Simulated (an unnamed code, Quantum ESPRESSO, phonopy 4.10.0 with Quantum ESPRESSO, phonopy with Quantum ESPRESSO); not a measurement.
# LiBe3 (Pm-3m): what a setting does to phonons from forces, part 3 of 3

Wanted: convergence of finite-displacement phonons of LiBe3 (Pm-3m).

Quantum ESPRESSO 7.5; DFT LDA, plane waves, GBRV ultrasoft pseudopotentials (first level; the others are named where they enter).

So far, highest optical zone-centre mode (no LO-TO term) (cm⁻¹): step 5 (from forces to phonons, k mesh 16×16×16) 673; step 7 (k-mesh 5×5×5) 670; step 10 (k-mesh 7×7×7) 676; step 13 (k-mesh 10×10×10) 673.

The structure was built from a prototype and need not be the compound's stable phase.

## (16) From forces to phonons, k mesh 14×14×14

The input, phonons.py:

```python
import numpy as np
import phonopy

ph = phonopy.load('phonopy_disp.yaml', produce_fc=False, is_nac=False)
f = np.load('forces.npy')
ph.forces = f - f.mean(axis=1, keepdims=True)
ph.produce_force_constants()
ph.symmetrize_force_constants()
ph.run_qpoints([[0, 0, 0]])
print('THz', np.round(ph.qpoints.frequencies[0], 3))
ph.set_irreps([0, 0, 0], degeneracy_tolerance=0.05)
ph.show_irreps()
```

Command:

```bash
> python phonons.py
```

The program printed:

```text
THz [-0.    -0.    -0.    14.315 14.315 14.315 16.251 16.251 16.251 20.194
 20.194 20.194]

-------------------------------
  Irreducible representations
-------------------------------
q-point: [0. 0. 0.]
Point group: m-3m
Point group at q-point: m-3m

Original rotation matrices:

     1         2         3         4         5         6
 --------  --------  --------  --------  --------  --------
  1  0  0  -1  0  0   0 -1  0   0  1  0  -1  0  0   1  0  0
  0  1  0   0 -1  0   1  0  0  -1  0  0   0 -1  0   0  1  0
  0  0  1   0  0 -1   0  0  1   0  0 -1   0  0  1   0  0 -1

     7         8         9        10        11        12
 --------  --------  --------  --------  --------  --------
[...]
13        14        15        16        17        18
 --------  --------  --------  --------  --------  --------
[...]
37        38        39        40        41        42
[...]
43        44        45        46        47        48
[...]
Transformation matrix:

 1.000  0.000  0.000
 0.000  1.000  0.000
 0.000  0.000  1.000
[...]
C4^2       sgh       C2        sgd       C3        S6
[...]
C2        sgd       C3        S6        C4        S4
[...]
C3        S6        C2        sgd       C3        S6
[...]
C4        S4        C3        S6        C4        S4
[...]
C3        S6        C2        sgd       C3        S6
 --------  --------  --------  --------  --------  --------
[...]
C2        sgd       C3        S6        C4        S4
 --------  --------  --------  --------  --------  --------
[...]
0  0 -1   0  0  1   0  0 -1   0  0  1   0  0 -1   0  0  1
  0 -1  0   0  1  0  -1  0  0   1  0  0   0  1  0   0 -1  0

Character table:

  1 (  -0.000): T1u
    ( 3,   0.0) ( 3, 180.0) ( 1,   0.0) ( 1, 180.0) ( 1, 180.0) ( 1,   0.0)
    ( 1,   0.0) ( 1, 180.0) ( 1, 180.0) ( 1,   0.0) ( 1, 180.0) ( 1,   0.0)
    ( 1, 180.0) ( 1,   0.0) ( 1, 180.0) ( 1,   0.0) ( 0,   0.0) ( 0,   0.0)
[...]
4 (  14.315): T1u
[...]
7 (  16.251): T2u
[...]
10 (  20.194): T1u
[...]
( 0,   0.0) ( 0,   0.0) ( 1, 180.0) ( 1,   0.0) ( 0,   0.0) ( 0,   0.0)
    ( 1, 180.0) ( 1,   0.0) ( 0,   0.0) ( 0,   0.0) ( 1,   0.0) ( 1, 180.0)
```

The highest optical mode goes from 673.3 cm⁻¹ in the first run to 673.6 cm⁻¹ in the same cell.

## (17) Side by side: Quantum ESPRESSO LDA GBRV ultrasoft 45 (own cell), k 16x16x16 and Quantum ESPRESSO LDA GBRV ultrasoft 45, k 14x14x14

Modes are paired by rank here, not by symmetry.

Numbers from this step:

```
root-mean-square difference : 0.49 cm⁻¹
largest difference          : 0.8 cm⁻¹
```

Mode numbers are those of the first run; the acoustic modes at Γ are left out. Frequencies side by side, by row:

```
q (reciprocal lattice)  mode  Quantum ESPRESSO LDA GBRV ultrasoft 45 (own cell), k 16x16x16 (cm⁻¹)  Quantum ESPRESSO LDA GBRV ultrasoft 45, k 14x14x14 (cm⁻¹)
                 0 0 0     4                                                                 476.7                                                      477.5
                 0 0 0     5                                                                 476.7                                                      477.5
                 0 0 0     6                                                                 476.7                                                      477.5
                 0 0 0     7                                                                 542.1                                                      542.1
                 0 0 0     8                                                                 542.1                                                      542.1
                 0 0 0     9                                                                 542.1                                                      542.1
                 0 0 0    10                                                                 673.3                                                      673.6
                 0 0 0    11                                                                 673.3                                                      673.6
                 0 0 0    12                                                                 673.3                                                      673.6
```

The largest difference on the solved modes is 0.80 cm⁻¹, 0.12 % of the first level's highest frequency.

## (18) The ladder

Results are set side by side.

Optical modes at the zone centre, no LO-TO term. Levels:

```
                                                        level  volume (Å³/atom)  highest (cm⁻¹)  median (cm⁻¹)  lowest optical (cm⁻¹)  imaginary modes
Quantum ESPRESSO LDA GBRV ultrasoft 45 (own cell), k 16x16x16             8.654           673.3          542.1                  476.7                0
              Quantum ESPRESSO LDA GBRV ultrasoft 45, k 5x5x5             8.654           669.8          538.2                  465.5                0
              Quantum ESPRESSO LDA GBRV ultrasoft 45, k 7x7x7             8.654           675.8          539.8                  485.8                0
           Quantum ESPRESSO LDA GBRV ultrasoft 45, k 10x10x10             8.654           672.8          542.1                  475.4                0
           Quantum ESPRESSO LDA GBRV ultrasoft 45, k 14x14x14             8.654           673.6          542.1                  477.5                0
```

The highest mode spans 669.8 to 675.8 cm⁻¹ over the rows.

## (19) Results

| Item | Value |
| --- | --- |
| space group after relaxation | Pm-3m |
| highest and lowest optical mode, Quantum ESPRESSO LDA GBRV ultrasoft 45 (own cell), k 16x16x16 | 673 and 477 cm⁻¹ |
| highest and lowest optical mode, Quantum ESPRESSO LDA GBRV ultrasoft 45, k 5x5x5 | 670 and 466 cm⁻¹ |
| highest and lowest optical mode, Quantum ESPRESSO LDA GBRV ultrasoft 45, k 7x7x7 | 676 and 486 cm⁻¹ |
| highest and lowest optical mode, Quantum ESPRESSO LDA GBRV ultrasoft 45, k 10x10x10 | 673 and 475 cm⁻¹ |
| highest and lowest optical mode, Quantum ESPRESSO LDA GBRV ultrasoft 45, k 14x14x14 | 674 and 478 cm⁻¹ |
| highest optical zone-centre mode (no LO-TO term) (first level) | 673.3 cm⁻¹ |

**Reading.** Of the settings tried, k 10x10x10 and k 14x14x14 hold all modes within 7 cm⁻¹ of the first run, whose highest mode lies at 673 cm⁻¹. With Quantum ESPRESSO LDA the optical modes of LiBe3 at the zone centre run from 477 to 673 cm⁻¹, so it is stable at Γ. No row of the table has an imaginary mode at the zone centre; other wavevectors were not solved. Against the first run, k 14x14x14 comes nearest (0.8 cm⁻¹ at most) and k 5x5x5 is farthest (11.2 cm⁻¹). The first run is the reference of this series, not a converged limit; all members share its relaxed cell. These are harmonic frequencies at zero temperature: anharmonic shifts and linewidths and thermal expansion are left out. In a metal the frequencies hang on the k mesh and the smearing, most of all near Kohn anomalies. The runs are without spin polarisation, although the cell has an odd electron count or an open d or f shell, so a magnetic state was not tested. The unnamed code's run uses PAW files made for PBE under another functional. The structure is a hypothetical one, built on a prototype.

Simulated data, not a measurement (program: phonopy 4.10.0 with Quantum ESPRESSO).

Measured cost of this study's runs, whether or not they are used above (LDA, LiBe3, 4 atoms), all on 4 threads of Arm Neoverse V1, shared host:

| program | run | k-mesh | cutoff | supercell | wall time |
| --- | --- | --- | --- | --- | --- |
| unnamed code | SCF | 6×6×6 | 420 eV | – | 0.81 s |

[Host names and launcher messages were left out of these logs when they were recorded.]

[Logs are printed without paths, hosts, clocks, repeated set-up lines and the standing remarks that a program may print on its own settings, such as how far it seeks lower states.]

[Hosts, paths, dates, database ids (printed as entryN), source tags and the programs' standing remarks are cut or masked in the printed files.]
